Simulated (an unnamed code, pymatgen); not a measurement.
# What does RbCd4N3 look like in a diffractometer?

```
sample
1.0
    3.7872188300     0.0000000000     0.0000000000
   -1.8936094100     3.2798277100     0.0000000000
    0.0000000000     0.0000000000    33.8767600400
Cd Rb N
12 3 9
Direct
0.00000000 0.00000000 0.69714000
0.33333333 0.66666667 0.96953000
0.00000000 0.00000000 0.90935000
0.33333333 0.66666667 0.75732000
0.66666667 0.33333333 0.03047000
0.00000000 0.00000000 0.30286000
0.66666667 0.33333333 0.24268000
0.00000000 0.00000000 0.09065000
0.33333333 0.66666667 0.36380000
0.66666667 0.33333333 0.63620000
0.33333333 0.66666667 0.57602000
0.66666667 0.33333333 0.42398000
0.66666667 0.33333333 0.83333333
0.33333333 0.66666667 0.16666667
0.00000000 0.00000000 0.50000000
0.00000000 0.00000000 0.00000000
0.00000000 0.00000000 0.76535000
0.33333333 0.66666667 0.90132000
0.66666667 0.33333333 0.33333333
0.66666667 0.33333333 0.09868000
0.00000000 0.00000000 0.23465000
0.33333333 0.66666667 0.66666667
0.33333333 0.66666667 0.43202000
0.66666667 0.33333333 0.56798000
```

A made-up structure: cell and coordinates come from a PBEsol relaxation of a made-up starting structure.

Predict the lines for Cu Kα (mean) X-rays, λ = 1.54184 Å, 10° to 55° (lines of intensity 0.1 or more), with isotropic B of 0.46 Å² (Cd), 0.44 Å² (Rb) and 0.83 Å² (N).

```
2θ (°)   d (Å)      I     hkl
15.695  5.6461    1.6     006
27.319  3.2646    1.2     101
29.199  3.0585    0.5     104
30.276  2.9521  100.0     015
31.695  2.8231    2.7  0 0 12
32.991  2.7151    1.7     107
34.592  2.5930    3.8     018
38.193  2.3564   50.9  1 0 10
39.918  2.2585   12.9  0 0 15
44.401  2.0403    8.7  1 0 13
46.646  1.9472    0.7  0 1 14
48.048  1.8936   33.8     110
48.362  1.8820    2.4  0 0 18
48.762  1.8675    1.2     113
50.859  1.7953    0.4     116
53.830  1.7030    1.4  0 1 17
```

The strongest lines are 015 at 30.28°, 1 0 10 at 38.19° and 110 at 48.05°. Calculated with pymatgen: kinematic powder X-ray diffraction, neutral independent atoms without anomalous dispersion, Lorentz-polarisation factor of an unpolarised beam without monochromator. In this Laue class inequivalent planes fall at the same angle; a line is named by one strong member, which may differ between radiations.

Intensity goes as |F|² × multiplicity × Lorentz-polarisation factor, with F = Σ f exp(−B s²) × Σ exp 2πi(hx + ky + lz) over the elements, s = sin θ/λ (f in electrons):

| hkl | s (Å⁻¹) | Cd: f·T × phase sum | Rb: f·T × phase sum | N: f·T × phase sum | abs F | m | LP | I |
| --- | --- | --- | --- | --- | --- | --- | --- | --- |
| 015 | 0.169 | 40.25 × (-11.72) | 30.39 × (-3.00) | 4.94 × (5.78) | 534.2 | 6 | 26.5 | 100.0 |
| 1 0 13 | 0.245 | 35.30 × (8.15) | 26.58 × (-3.00) | 3.71 × (8.70) | 240.0 | 6 | 11.4 | 8.7 |
| 0 1 14 | 0.257 | 34.54 × (-0.35) | 26.04 × (3.00) | 3.54 × (1.69) | 72.2 | 6 | 10.2 | 0.7 |

For 015, |F| is 86 % of what all atoms in phase would give; for 0 1 14 it is 14 %.

Predict the lines for Cu Kβ1 X-rays, λ = 1.39222 Å, 5° to 45° (lines of intensity 1 or more), with isotropic B of 0.98 Å² (Cd), 0.93 Å² (Rb) and 1.64 Å² (N).

```tsv
2θ (°)	d (Å)	I	hkl
7.068	11.2923	18.7	003
14.164	5.6461	1.7	006
24.624	3.2646	1.2	101
27.278	2.9521	100.0	015
28.550	2.8231	2.7	0 0 12
29.712	2.7151	1.7	107
31.145	2.5930	3.8	018
34.365	2.3564	50.5	1 0 10
35.905	2.2585	12.7	0 0 15
39.897	2.0403	8.5	1 0 13
43.137	1.8936	32.9	110
43.415	1.8820	2.4	0 0 18
43.770	1.8675	1.2	113
```

The strongest lines are 015 at 27.28°, 1 0 10 at 34.37° and 110 at 43.14°. Calculated with pymatgen: kinematic powder X-ray diffraction, neutral independent atoms without anomalous dispersion, Lorentz-polarisation factor of an unpolarised beam without monochromator. In this Laue class inequivalent planes fall at the same angle; a line is named by one strong member, which may differ between radiations.

Intensity goes as |F|² × multiplicity × Lorentz-polarisation factor, with F = Σ f exp(−B s²) × Σ exp 2πi(hx + ky + lz) over the elements, s = sin θ/λ (f in electrons):

| hkl | s (Å⁻¹) | Cd: f·T × phase sum | Rb: f·T × phase sum | N: f·T × phase sum | abs F | m | LP | I |
| --- | --- | --- | --- | --- | --- | --- | --- | --- |
| 015 | 0.169 | 39.65 × (-11.72) | 29.97 × (-3.00) | 4.83 × (5.78) | 526.6 | 6 | 33.1 | 100.0 |
| 101 | 0.153 | 40.79 × (3.10) | 30.87 × (-3.00) | 5.13 × (3.58) | 52.0 | 6 | 41.1 | 1.2 |
| 0 0 12 | 0.177 | 39.10 × (1.12) | 29.53 × (3.00) | 4.69 × (5.41) | 157.9 | 2 | 30.1 | 2.7 |

For 015, |F| is 86 % of what all atoms in phase would give; for 101 it is 8 %.

Run times and hardware (RbCd4N3), all on 4 threads of Arm Neoverse V2, shared host:

| program | run | level | atoms | k-mesh | cutoff | runs | wall time |
| --- | --- | --- | --- | --- | --- | --- | --- |
| pymatgen | X-ray powder pattern | – | – | – | – | 2 | 1.2 to 1.5 s each |
| unnamed code | cell relaxation | PBEsol | 8 | 7×7×7 | 420 eV | 1 | 50 s |

[Logs are printed without paths, hosts, clocks, repeated set-up lines and the standing remarks that a program may print on its own settings, such as how far it seeks lower states.]

[A formula made up here can match a known compound.]
